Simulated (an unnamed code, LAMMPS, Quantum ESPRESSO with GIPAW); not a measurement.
# NMR parameters of a model of borosilicate glass, Si5B4Li4O18

Which local units give which NMR lines? A small periodic model is made and every site computed. The system is a borosilicate glass of 31 atoms, Si5B4Li4O18.

### Step 1. A classical quench

A disordered network takes many picoseconds of dynamics to form, which is cheap only with a classical potential.

5 SiO2, 2 B2O3 and 2 Li2O are placed at random in a cube, melted at 3000 K and cooled at 20 K/ps under a pair potential with partial charges, then annealed from 600 K and put through a short minimisation. The parameters are a working set for making starting structures, not a validated force field for this composition.

File glass.data:

```
glass

31 atoms
4 atom types

0 7.3588 xlo xhi
0 7.3588 ylo yhi
0 7.3588 zlo zhi

Masses

1 28.085 # Si
2 10.810 # B
3 6.940 # Li
4 15.999 # O

Atoms # charge

1 1 1.8900 4.6654 5.0037 3.1307
2 1 1.8900 2.6275 3.7502 4.6752
3 1 1.8900 3.8414 0.0075 3.2424
4 1 1.8900 5.8601 2.8553 3.8423
5 1 1.8900 2.2746 5.8871 6.1008
6 2 1.4175 4.6158 3.7005 0.2677
7 2 1.4175 1.0646 2.5529 4.9033
8 2 1.4175 1.0741 1.9720 2.7541
9 2 1.4175 3.9027 1.4490 1.5827
10 3 0.4725 6.3681 0.3520 1.3584
11 3 0.4725 0.9482 6.0854 4.2925
12 3 0.4725 3.3134 1.6487 5.0661
13 3 0.4725 2.2970 5.0782 2.5065
14 4 -0.9450 6.0973 4.9156 7.1301
15 4 -0.9450 6.6458 6.0442 5.7648
16 4 -0.9450 2.1206 2.0739 6.3876
17 4 -0.9450 0.8646 4.5389 0.0775
18 4 -0.9450 0.3847 6.5842 0.3734
19 4 -0.9450 6.9124 6.3341 2.4987
20 4 -0.9450 5.6026 1.1677 2.7601
21 4 -0.9450 6.9552 4.4180 3.9068
22 4 -0.9450 3.8882 6.5994 0.1866
23 4 -0.9450 6.4200 2.5957 0.4161
24 4 -0.9450 6.6760 3.5089 2.1973
[... 4 lines left out ...]
29 4 -0.9450 4.4474 1.4766 7.1044
30 4 -0.9450 0.5410 4.8511 2.4092
31 4 -0.9450 3.6073 3.4928 2.8610
```

File in.glass:

```
units metal
atom_style charge
boundary p p p
read_data glass.data
pair_style hybrid/overlay coul/dsf 0.25 8.0 buck 7.0 pedone 4.0
pair_coeff * * coul/dsf
pair_coeff 1 1 pedone 0.0 1.0 1.0 20.0 # short-range wall
pair_coeff 1 2 buck 337.7 0.29 0.0 # Si-B
pair_coeff 1 2 pedone 0.0 1.0 1.0 20.0 # short-range wall
pair_coeff 1 3 pedone 0.0 1.0 1.0 20.0 # short-range wall
pair_coeff 1 4 buck 50306.1 0.161 46.2978 # Si-O
pair_coeff 1 4 pedone 0.0 1.0 1.0 0.3 # short-range wall
pair_coeff 2 2 buck 484.4 0.35 0.0 # B-B
pair_coeff 2 2 pedone 0.0 1.0 1.0 20.0 # short-range wall
pair_coeff 2 3 pedone 0.0 1.0 1.0 20.0 # short-range wall
pair_coeff 2 4 buck 206941.81 0.124 35.0018 # B-O
pair_coeff 2 4 pedone 0.0 1.0 1.0 0.3 # short-range wall
pair_coeff 3 3 pedone 0.0 1.0 1.0 20.0 # short-range wall
pair_coeff 3 4 buck 41051.94 0.151 0.0 # Li-O
pair_coeff 3 4 pedone 0.0 1.0 1.0 0.3 # short-range wall
pair_coeff 4 4 buck 9022.79 0.265 85.0921 # O-O
pair_coeff 4 4 pedone 0.0 1.0 1.0 30.0 # short-range wall
neigh_modify every 1 delay 0 check yes one 4000
minimize 1e-6 1e-6 300 3000
reset_timestep 0
timestep 0.001
velocity all create 3000 6458 mom yes rot yes
thermo_style custom step temp pe press vol density
thermo 5000
fix 1 all nvt temp 3000 3000 0.1
run 20000
unfix 1
timestep 0.002
thermo 5625
dump 1 all custom 13500 quench.dump id type xs ys zs
dump_modify 1 sort id
fix 2 all nvt temp 3000 300 0.1
run 67500
unfix 2
undump 1
thermo 2500
fix 3 all nvt temp 600 300 0.1
run 15000
unfix 3

minimize 1e-10 1e-8 2000 20000
write_dump all custom final.dump id type xs ys zs modify sort id
```

Command:

```sh
$ lmp -in in.glass -log none -nocite
```

Numbers of over 12 decimals in the logs are rounded to 6 here.

Output:

```text
LAMMPS
  orthogonal box = (0 0 0) to (7.3588 7.3588 7.3588)
  31 atoms
   Step          Temp          E_pair         E_mol          TotEng         Press
         0   0             -70.15829       0             -70.15829       532574.88
       186   0             -314.54157      0             -314.54157     -24727.633
Minimization stats:
  Stopping criterion = energy tolerance
  Energy initial, next-to-last, final =
     -70.158290  -314.541504906256  -314.541567420159
   Step          Temp          PotEng         Press          Volume        Density
         0   3000          -314.54157      6454.4594      398.49328      2.0810508
      5000   3059.1109     -304.68574     -3659.5329      398.49328      2.0810508
     10000   2882.5093     -304.61455      32600.306      398.49328      2.0810508
     15000   3254.4741     -303.23553      12557.491      398.49328      2.0810508
     20000   2810.7737     -303.57828     -21487.144      398.49328      2.0810508
   Step          Temp          PotEng         Press          Volume        Density
     20000   2810.7737     -303.57828     -21487.144      398.49328      2.0810508
     22500   3215.7484     -300.15029      28730.127      398.49328      2.0810508
     28125   2596.6883     -306.60736      8892.1164      398.49328      2.0810508
     33750   2821.0496     -305.98242     -35676.268      398.49328      2.0810508
     39375   2062.6163     -309.26857      9197.8154      398.49328      2.0810508
     45000   2162.1147     -308.53233      37820.401      398.49328      2.0810508
     50625   1384.2523     -309.04252     -5351.4211      398.49328      2.0810508
     56250   1269.1294     -307.90985      1299.7492      398.49328      2.0810508
     61875   1239.3852     -311.64934      21952.439      398.49328      2.0810508
     67500   1129.1665     -311.7094      -20307.224      398.49328      2.0810508
     73125   896.46967     -313.15067     -21352.186      398.49328      2.0810508
     78750   593.82519     -313.31519     -40814.306      398.49328      2.0810508
     84375   527.6347      -315.21565     -24489.417      398.49328      2.0810508
     87500   247.41027     -315.58472     -23596.276      398.49328      2.0810508
   Step          Temp          PotEng         Press          Volume        Density
     87500   247.41027     -315.58472     -23596.276      398.49328      2.0810508
     90000   598.31992     -314.5673       11300.803      398.49328      2.0810508
     92500   494.1238      -314.91921     -52338.873      398.49328      2.0810508
     95000   478.69976     -315.17813     -15444.489      398.49328      2.0810508
     97500   323.85107     -315.71424     -41243.622      398.49328      2.0810508
    100000   326.33522     -315.87818     -2058.8103      398.49328      2.0810508
    102500   342.43953     -315.91732      4456.1702      398.49328      2.0810508
   Step          Temp          PotEng         Press          Volume        Density
    102500   342.43953     -315.91732      4456.1702      398.49328      2.0810508
    102534   342.43953     -317.09809     -11188.979      398.49328      2.0810508
Minimization stats:
  Stopping criterion = linesearch alpha is zero
  Energy initial, next-to-last, final =
       -315.9173172748  -317.098089650199  -317.098089650199
```

### Step 2. Relaxation by DFT

Shieldings move by ppm for hundredths of an ångström, so the atoms must first be relaxed by DFT. Cell and atoms are free.

This step: DFT, PBE, plane waves, PAW, scalar-relativistic, relaxation; PAW set soft_1 (unnamed code).

File input.yaml:

```yaml
crystal:
  lattice:
    - [7.3588, 0.0, 0.0]
    - [0.0, 7.3588, 0.0]
    - [0.0, 0.0, 7.3588]
  atoms:
    - { symbol: Si, position: [0.187453, 0.595972, 0.887412] }
    - { symbol: Si, position: [0.141055, 0.032111, 0.923555] }
    - { symbol: Si, position: [0.541035, 0.740877, 0.03643] }
    - { symbol: Si, position: [0.846037, 0.45979, 0.114462] }
    - { symbol: Si, position: [0.456761, 0.985864, 0.377432] }
    - { symbol: B, position: [0.652301, 0.804646, 0.674741] }
    - { symbol: B, position: [0.775617, 0.217282, 0.426692] }
    - { symbol: B, position: [0.085668, 0.061121, 0.327843] }
    - { symbol: B, position: [0.82378, 0.236404, 0.794733] }
    - { symbol: Li, position: [0.934075, 0.505145, 0.54405] }
    - { symbol: Li, position: [0.490593, 0.319297, 0.944198] }
    - { symbol: Li, position: [0.99867, 0.897215, 0.623275] }
    - { symbol: Li, position: [0.284433, 0.269836, 0.625243] }
    - { symbol: O, position: [0.096203, 0.05678, 0.139507] }
    - { symbol: O, position: [0.918167, 0.06972, 0.415922] }
    - { symbol: O, position: [0.846696, 0.364896, 0.313508] }
    - { symbol: O, position: [0.601654, 0.152036, 0.359886] }
    - { symbol: O, position: [0.76017, 0.272206, 0.619747] }
    - { symbol: O, position: [0.447069, 0.872024, 0.18661] }
    - { symbol: O, position: [0.764078, 0.329617, 0.949195] }
    - { symbol: O, position: [0.048232, 0.516171, 0.041929] }
    - { symbol: O, position: [0.813817, 0.716189, 0.637863] }
    - { symbol: O, position: [0.314986, 0.149599, 0.862604] }
    - { symbol: O, position: [0.716125, 0.63822, 0.122997] }
    - { symbol: O, position: [0.530934, 0.853054, 0.537889] }
    - { symbol: O, position: [0.156274, 0.488695, 0.699184] }
    - { symbol: O, position: [0.608542, 0.846469, 0.854611] }
    - { symbol: O, position: [0.248581, 0.056285, 0.425688] }
    - { symbol: O, position: [0.961607, 0.108084, 0.815361] }
    - { symbol: O, position: [0.158788, 0.816999, 0.869394] }
    - { symbol: O, position: [0.397938, 0.582867, 0.965307] }
  symmetry: { detect: false }
kpoints:
  mp_grid: { grid: [2, 2, 2] }
scf:
  occupations: { method: fermi_dirac, width: 0.05 }
hamiltonian:
  xc: pbe
  pseudopotentials: { kind: paw, paw: { folder: soft_1 } }
output:
  forces: true
  stress: true
relax:
  f_tol: 0.04
  max_steps: 100
  escape_saddle: false
  cell: { stress_tol: 0.4, fix: [] }
```

Command:

```sh
$ dft run input.yaml --threads 4 --pin off --max-ram 14336MiB --backend cpu --events-out ev --progress --plain --runs-dir out
```

Output:

```text
Engine: dft, aarch64-unknown-linux-gnu
Pseudopotentials: kind: paw
Pseudopotential: Si, paw, valence charge 4, recommended cutoff 420 eV (normal), soft_1/Si.paw
Pseudopotential: B, paw, valence charge 3, recommended cutoff 420 eV (normal), soft_1/B.paw
Pseudopotential: Li, paw, valence charge 3, recommended cutoff 420 eV (normal), soft_1/Li.paw
Pseudopotential: O, paw, valence charge 6, recommended cutoff 420 eV (normal), soft_1/O.paw
Functional definition: PBE
  parameter kappa = 0.804
  parameter beta = 0.066725
  exchange = pbe_x(kappa = kappa, mu = beta*pi^2/3)
  correlation = pbe_c(beta = beta)
Crystal: 31 atoms, lattice volume = 398.493 Å³
Basis set: ecut = 420 eV, 7809 PW (Γ), exchange–correlation on 100×100×100 points (8 copies of the dense FFT grid, shifted against one another)
Bands: 107, of which v1, the nominal top of the filled ones, is band 76 counted from 1 (75 counted from 0)
Symmetry: 1 space group operations
k-points: 8
Non-local potential: Si, projectors of the file, l = 0: 2, l = 1: 2, l = 2: 1
Non-local potential: B, projectors of the file, l = 0: 2, l = 1: 2, l = 2: 1
Non-local potential: Li, projectors of the file, l = 0: 3, l = 1: 2, l = 2: 1
Non-local potential: O, projectors of the file, l = 0: 2, l = 1: 2, l = 2: 1
PAW form: soft (Blöchl's): semilocal exchange-correlation on the pseudo side does not see the compensation charge
PAW one-centre angular grid: Si, 110 points (default); XC on 64 Gauss nodes
PAW one-centre angular grid: B, 110 points (default); XC on 64 Gauss nodes
PAW one-centre angular grid: Li, 110 points (default); XC on 96 Gauss nodes
PAW one-centre angular grid: O, 110 points (default); XC on 64 Gauss nodes
Initial density: superposition of atomic densities (chi_scale 0.1, normalization cell, long waves kept (reshape's long-wave potential 0.26 eV rms))
Initial wavefunctions: pseudopotential atomic-orbital guess
Functional: x = pbe(κ = 0.804, μ = 0.219515), c = pbe(β = 0.066725)
SCF iter   1: F=—  HF=-14881.997724 eV  |F-HF|=—  |Δ(HF+E_count)|=         —  Δρ=1.14e-1  dr2=5.19e1  ethr=3.10e-3  ⟨swp⟩=6.0  Hψ=3835  notcnv=0  defer=68
preconditioner: auto → Resta (q_TF=auto, 2.323 Å⁻¹)  ε∞=2.7  [insulator: Δε(μ)=5.911 eV  Ē_g=17.246 eV  σ=0.050 eV  W_gap=1.00  n_scr=80 (ndim 8)  ℏωp=22.3 eV  f_vac=0.089  D(μ)=0.00/eV (n_scr^D=0)  ε∞_Penn≈2.7]
SCF iter   2: F=—  HF=-14868.214580 eV  |F-HF|=—  |Δ(HF+E_count)|=    1.38e1  Δρ=4.25e-2  dr2=4.51e0  ethr=3.10e-3  ⟨swp⟩=3.2  Hψ=1980  notcnv=0  defer=202
SCF iter   3: F=—  HF=-14867.496425 eV  |F-HF|=—  |Δ(HF+E_count)|=   7.18e-1  Δρ=1.97e-2  dr2=1.54e0  ethr=2.97e-3  ⟨swp⟩=2.0  Hψ=1028  notcnv=0  defer=212
SCF iter   4: F=—  HF=-14867.320834 eV  |F-HF|=—  |Δ(HF+E_count)|=   1.76e-1  Δρ=7.30e-3  dr2=1.75e-1  ethr=1.01e-3  ⟨swp⟩=3.1  Hψ=1279  notcnv=0  defer=212
SCF iter   5: F=—  HF=-14867.298200 eV  |F-HF|=—  |Δ(HF+E_count)|=   2.26e-2  Δρ=2.14e-3  dr2=1.72e-2  ethr=1.15e-4  ⟨swp⟩=2.4  Hψ=1488  notcnv=0  defer=211
SCF iter   6: F=—  HF=-14867.309271 eV  |F-HF|=—  |Δ(HF+E_count)|=   1.11e-2  Δρ=6.00e-4  dr2=2.08e-3  ethr=1.13e-5  ⟨swp⟩=2.0  Hψ=1122  notcnv=0  defer=211
SCF iter   7: F=—  HF=-14867.311100 eV  |F-HF|=—  |Δ(HF+E_count)|=   1.83e-3  Δρ=3.38e-4  dr2=4.04e-4  ethr=1.37e-6  ⟨swp⟩=2.0  Hψ=1119  notcnv=0  defer=211
SCF iter   8: F=—  HF=-14867.311148 eV  |F-HF|=—  |Δ(HF+E_count)|=   4.81e-5  Δρ=1.19e-4  dr2=5.64e-5  ethr=2.65e-7  ⟨swp⟩=2.1  Hψ=1094  notcnv=0  defer=211
SCF iter   9: F=—  HF=-14867.310293 eV  |F-HF|=—  |Δ(HF+E_count)|=   8.55e-4  Δρ=5.60e-5  dr2=1.15e-5  ethr=3.71e-8  ⟨swp⟩=2.0  Hψ=1357  notcnv=0  defer=211
SCF iter  10: F=—  HF=-14867.310294 eV  |F-HF|=—  |Δ(HF+E_count)|=   3.90e-7  Δρ=2.49e-5  dr2=2.34e-6  ethr=7.54e-9  ⟨swp⟩=2.1  Hψ=1133  notcnv=0  defer=211
[...]
SCF converged after 4 iterations
Free energy (F): -14868.725614 eV
Harris-Foulkes:  -14868.725614 eV  (|F-HF|=1.43e-8)
Internal energy: -14868.725614 eV  (E = F + TS)
E sigma→0 (E₀):  -14868.725614 eV
Fermi energy:    4.472856 eV
--- Per-component energies (eV) ---
  E_band       = -1120.149308
  E_kinetic    = 3563.598620
  E_local      = -11148.447840  (includes V_loc(G=0)·N_el)
  E_nonlocal   = 1008.603786
  E_hartree    = 4218.297186
  E_xc         = -1743.069215
  E_vxc        = -2090.138474  (∫ρ·V_xc dr)
  E_paw        = -5912.987488  (= ΣΔE_a)
  E_vpaw       = -890.381031  (= ΣTr[D̂ρ^β])
  E_aug_tail   = 0.015674  (compensation charges beyond the density's cutoff)
  E_ewald      = -4854.736336
  E_smearing   = -0.000000  (= −TS)
  E_closure    = -0.000000  (closes the sum)
  Σ components = -14868.725614   (vs F -14868.725614, Δ=0.00e0)
--- Forces (eV/Å), atoms counted from 1 ---
  atom   1  Si     0.00551269     0.00163281     0.00256773
  atom   2  Si    -0.00126284     0.00239093    -0.00555770
  atom   3  Si     0.00131951    -0.00270626     0.00193990
  atom   4  Si     0.00484127     0.00030903     0.00099908
  atom   5  Si     0.00278843    -0.00654581    -0.00223693
  atom   6  B     -0.00013323     0.00982503    -0.00249974
  atom   7  B     -0.00011609    -0.00599015    -0.00343362
  atom   8  B     -0.01025832    -0.00742473     0.00068562
  atom   9  B     -0.01142593     0.00064110    -0.00154402
  atom  10  Li    -0.00124067    -0.00177726    -0.00134083
  atom  11  Li    -0.00110860    -0.00226080    -0.00116081
  atom  12  Li    -0.00020015     0.00301817     0.00062354
  atom  13  Li     0.00190607    -0.00152296     0.00211327
  atom  14  O      0.01110806     0.00036230     0.00208731
[...]
atom  27  O      0.00171149    -0.00618565     0.00316315
  atom  28  O     -0.00135707     0.00559269     0.00566378
  atom  29  O      0.00595984     0.00033018    -0.00249076
  atom  30  O     -0.00844306    -0.00571704     0.00152496
  atom  31  O     -0.00013832    -0.00095463     0.00215144
  max |Σ_I F_I| component: 4.14e-5 eV/Å
--- Stress (GPa, compression-positive) ---
       -0.016688      -0.073048      -0.026680
       -0.073037       0.098806      -0.045115
       -0.026659      -0.045122      -0.098347
  P = ⅓ Tr σ = -0.0054 GPa (-0.054 kbar)
--- Relaxed structure (18 steps of the walk, 16 accepted, 1 SCFs on fresh bases) ---
  F+E_penalty+E_count = -14868.72561373 eV   max|allowed force component| = 1.769e-2 eV/Å   (the final SCF, on the basis selected at the relaxed cell)
  cell:  # Å, volume = 394.0084 Å³
    - [7.334675, -0.096514, -0.067197]
    - [-0.096514, 7.483795, -0.074385]
    - [-0.067197, -0.074385, 7.180578]
  atoms:
    - { symbol: Si, position: [0.160658, 0.605931, 0.878998] }
    - { symbol: Si, position: [0.137501, 0.032576, 0.931878] }
    - { symbol: Si, position: [0.533000, 0.717661, 0.035198] }
    - { symbol: Si, position: [0.839075, 0.453610, 0.117114] }
    - { symbol: Si, position: [0.500306, 0.985526, 0.368959] }
    - { symbol: B, position: [0.639016, 0.800572, 0.663842] }
    - { symbol: B, position: [0.829047, 0.205995, 0.429477] }
    - { symbol: B, position: [0.139360, 0.086793, 0.325932] }
    - { symbol: B, position: [0.828979, 0.227437, 0.793349] }
    - { symbol: Li, position: [0.895545, 0.520657, 0.556353] }
    - { symbol: Li, position: [0.471574, 0.321139, 0.948073] }
    - { symbol: Li, position: [0.977437, 0.895675, 0.623677] }
    - { symbol: Li, position: [0.213041, 0.267690, 0.635606] }
    - { symbol: O, position: [0.088215, 0.030522, 0.152366] }
    - { symbol: O, position: [1.009678, 0.113106, 0.459806] }
    - { symbol: O, position: [0.874032, 0.365478, 0.318645] }
    - { symbol: O, position: [0.686987, 0.098472, 0.340081] }
    - { symbol: O, position: [0.772921, 0.273335, 0.618819] }
    - { symbol: O, position: [0.453504, 0.861504, 0.182905] }
    - { symbol: O, position: [0.753380, 0.319159, 0.946226] }
    - { symbol: O, position: [0.027601, 0.548221, 0.051965] }
    - { symbol: O, position: [0.789114, 0.736636, 0.591077] }
    - { symbol: O, position: [0.295422, 0.164197, 0.868161] }
    - { symbol: O, position: [0.680155, 0.598386, 0.146484] }
    - { symbol: O, position: [0.495920, 0.872234, 0.559138] }
    - { symbol: O, position: [0.120424, 0.495376, 0.691433] }
    - { symbol: O, position: [0.614602, 0.815006, 0.857506] }
    - { symbol: O, position: [0.319395, 0.116842, 0.386160] }
    - { symbol: O, position: [0.944045, 0.089306, 0.823183] }
    - { symbol: O, position: [0.146345, 0.824911, 0.849791] }
    - { symbol: O, position: [0.371059, 0.571515, 0.965065] }
```

The job ended after 99 s (4 threads of Arm Neoverse V1, shared host; peak memory 1.3 GiB).

Relaxation path:

```csv
step,energy less that of the first step (eV),largest force component (eV/Å),pressure (GPa),volume (Å³)
1,0.0000,2.3524,-2.72,398.49
2,-0.7464,1.4913,-1.18,394.92
3,-1.1207,0.5897,0.64,387.73
4,-1.0943,0.9218,-0.36,385.63
5,-1.2542,0.2202,0.00,388.49
6,-1.2890,0.1330,-0.06,390.31
7,-1.3068,0.1632,-0.22,391.92
8,-1.3179,0.1827,0.01,392.46
9,-1.3185,0.3018,0.00,393.20
10,-1.3544,0.1277,-0.06,393.60
11,-1.3846,0.2597,-0.07,393.30
12,-1.3876,0.5634,-0.76,393.86
13,-1.3805,0.6315,0.81,391.77
14,-1.4117,0.0767,0.01,393.20
15,-1.4086,0.1088,-0.08,394.93
16,-1.4135,0.0454,0.04,393.92
17,-1.4141,0.0496,0.02,393.79
18,-1.4140,0.0183,0.00,394.01
19*,-1.4153,0.0177,-0.01,394.01
```

Relaxation steps marked * repeat the geometry before them on a plane-wave basis chosen anew for their cell, so energy and pressure can jump there. Relaxation steps 4, 13 were tried and not accepted.

```csv
cell as run,before,after,change
a (Å),7.359,7.336,-0.3 %
b (Å),7.359,7.485,+1.7 %
c (Å),7.359,7.181,-2.4 %
α (°),90.00,91.16,+1.3 %
β (°),90.00,91.05,+1.2 %
γ (°),90.00,91.49,+1.7 %
volume (Å³/atom),12.85,12.71,-1.1 %
```

The atoms that moved most (Å, as changes of fractional coordinates times the final cell):

```csv
atom,dx,dy,dz,length
O15,0.664,0.313,0.306,0.795
O17,0.632,-0.408,-0.144,0.766
O28,0.516,0.449,-0.293,0.744
Li13,-0.524,-0.010,0.079,0.530
B8,0.391,0.187,-0.019,0.434
O24,-0.262,-0.296,0.174,0.432
O22,-0.180,0.159,-0.336,0.413
B7,0.393,-0.090,0.017,0.403
```

The relaxed structure:

```cif
data_structure
_symmetry_space_group_name_H-M 'P 1'
_symmetry_Int_Tables_number 1
_cell_length_a 7.3356
_cell_length_b 7.4848
_cell_length_c 7.1813
_cell_angle_alpha 91.156
_cell_angle_beta 91.053
_cell_angle_gamma 91.487
_cell_volume 394.01
loop_
_atom_site_label
_atom_site_type_symbol
_atom_site_fract_x
_atom_site_fract_y
_atom_site_fract_z
_atom_site_occupancy
Si1 Si 0.16066 0.60593 0.87900 1
Si2 Si 0.13750 0.03258 0.93188 1
Si3 Si 0.53300 0.71766 0.03520 1
Si4 Si 0.83908 0.45361 0.11711 1
Si5 Si 0.50031 0.98553 0.36896 1
B6 B 0.63902 0.80057 0.66384 1
B7 B 0.82905 0.20599 0.42948 1
B8 B 0.13936 0.08679 0.32593 1
B9 B 0.82898 0.22744 0.79335 1
Li10 Li 0.89555 0.52066 0.55635 1
Li11 Li 0.47157 0.32114 0.94807 1
Li12 Li 0.97744 0.89568 0.62368 1
Li13 Li 0.21304 0.26769 0.63561 1
O14 O 0.08822 0.03052 0.15237 1
O15 O 0.00968 0.11311 0.45981 1
O16 O 0.87403 0.36548 0.31864 1
O17 O 0.68699 0.09847 0.34008 1
O18 O 0.77292 0.27334 0.61882 1
O19 O 0.45350 0.86150 0.18291 1
O20 O 0.75338 0.31916 0.94623 1
O21 O 0.02760 0.54822 0.05197 1
O22 O 0.78911 0.73664 0.59108 1
O23 O 0.29542 0.16420 0.86816 1
O24 O 0.68015 0.59839 0.14648 1
O25 O 0.49592 0.87223 0.55914 1
O26 O 0.12042 0.49538 0.69143 1
O27 O 0.61460 0.81501 0.85751 1
O28 O 0.31939 0.11684 0.38616 1
O29 O 0.94405 0.08931 0.82318 1
O30 O 0.14635 0.82491 0.84979 1
O31 O 0.37106 0.57152 0.96506 1
```

[end of part 1 of 3]

[Banner, clock, file and message-heading lines were taken out of the pw.x and gipaw.x logs.]

[Logs are printed without paths, hosts, clocks, repeated set-up lines and the standing remarks that a program may print on its own settings, such as how far it seeks lower states.]

[Hosts, paths, dates, database ids (printed as entryN), source tags and the programs' standing remarks are cut or masked in the printed files.]

[Where a shifted k mesh is named, it is that of the shielding runs; field gradients and relaxations by the unnamed code can have run on the unshifted mesh.]

[This study's Quantum ESPRESSO runs used a patched development version (8.0dev).]
